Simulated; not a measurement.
System: Ge7H (hydrogen-terminated (111) film, 14 layers).

The cell holds 16 atoms: 14 Ge and 2 H. Its edges and angles: a = 4.001 Å, b = 4.001 Å, c = 70.100 Å, α = 90.0°, β = 90.0°, γ = 120.0°. It derives from Ge. Vacuum lies along c.

```
Ge H
1.0
     4.00081    0.00000    0.00000
    -2.00041    3.46480    0.00000
     0.00000    0.00000   70.10000
Ge H
14 2
Direct
  0.33333 0.66667 0.35480
  0.00000 0.00000 0.36596
  0.00000 0.00000 0.40083
  0.66667 0.33333 0.41250
  0.66667 0.33333 0.44749
  0.33333 0.66667 0.45916
  0.33333 0.66667 0.49416
  0.00000 0.00000 0.50584
  0.00000 0.00000 0.54084
  0.66667 0.33333 0.55251
  0.66667 0.33333 0.58750
  0.33333 0.66667 0.59917
  0.33333 0.66667 0.63404
  0.00000 0.00000 0.64520
  0.33333 0.66667 0.33265
  0.00000 0.00000 0.66735
```

The structure was relaxed with PBEsol (ions only). The runs that relaxed it are not among those shown.

Gaps computed with an electronic-structure code without a self-energy: PBEsol 0.23 eV and PBEsol+SOC 0.13 eV.

**Question.** What gap should G0W0 on PBEsol give (6×6×1 mesh, 1433 empty bands, screening to 75 eV, PAW set soft_1 files)?

About 0.72 eV: on its mesh the run moves the gap from 0.23 eV by +0.49 eV. Spin-orbit coupling is not in that value; its −0.10 eV at the PBEsol level would bring it to about 0.62 eV. Bands and cutoff are finite, so the gap is not at the basis limit. The miss can reach some tenths of an eV and take either sign; the mesh is an error of its own. In a film the band edges may be surface states, so its gap need not approach the bulk's. At these cutoffs the gaps of films stand short of the band limit, often by tenths of an eV, while the trend with thickness is less touched. In a film the band edges may be surface states, so its gap need not approach the bulk's. At these cutoffs the gaps of films stand short of the band limit, often by tenths of an eV, while the trend with thickness is less touched. The mesh in the plane is coarse for a sheet; gap and any exciton binding can still move on denser ones. The many-body steps are scalar-relativistic: spin-orbit coupling is not in them.

Wall times of the underlying runs (Ge7H, 16 atoms, k-mesh 6×6×1, cutoff 420 eV), all on 1 × NVIDIA H100 80GB HBM3 (shared by up to 6 runs) with 3 threads of AMD EPYC 7R13 (Zen 3), shared host:

| run | level | empty bands | screening cutoff | frequencies | wall time |
| --- | --- | --- | --- | --- | --- |
| SCF and bands | PBEsol | – | – | – | 13 s |
| G0W0 | PBEsol | 1433 | 75 eV | contour deformation | 2.3 min |
| SCF and bands | PBEsol, spin-orbit | – | – | – | 19 s |

[Paths, hosts, dates, memory and timing lines, banners, echoed tables and standing remarks are left out of the program output.]

[Logs are printed without paths, hosts, clocks, repeated set-up lines and the standing remarks that a program may print on its own settings, such as how far it seeks lower states.]

[Runs of the session that timed out or met a known fault of the program may be left out.]

[Cells called generated may have been cut or substituted from an entry of the Crystallography Open Database or the Materials Project.]

[Hosts, paths, dates, database ids (printed as entryN), source tags and the programs' standing remarks are cut or masked in the printed files.]
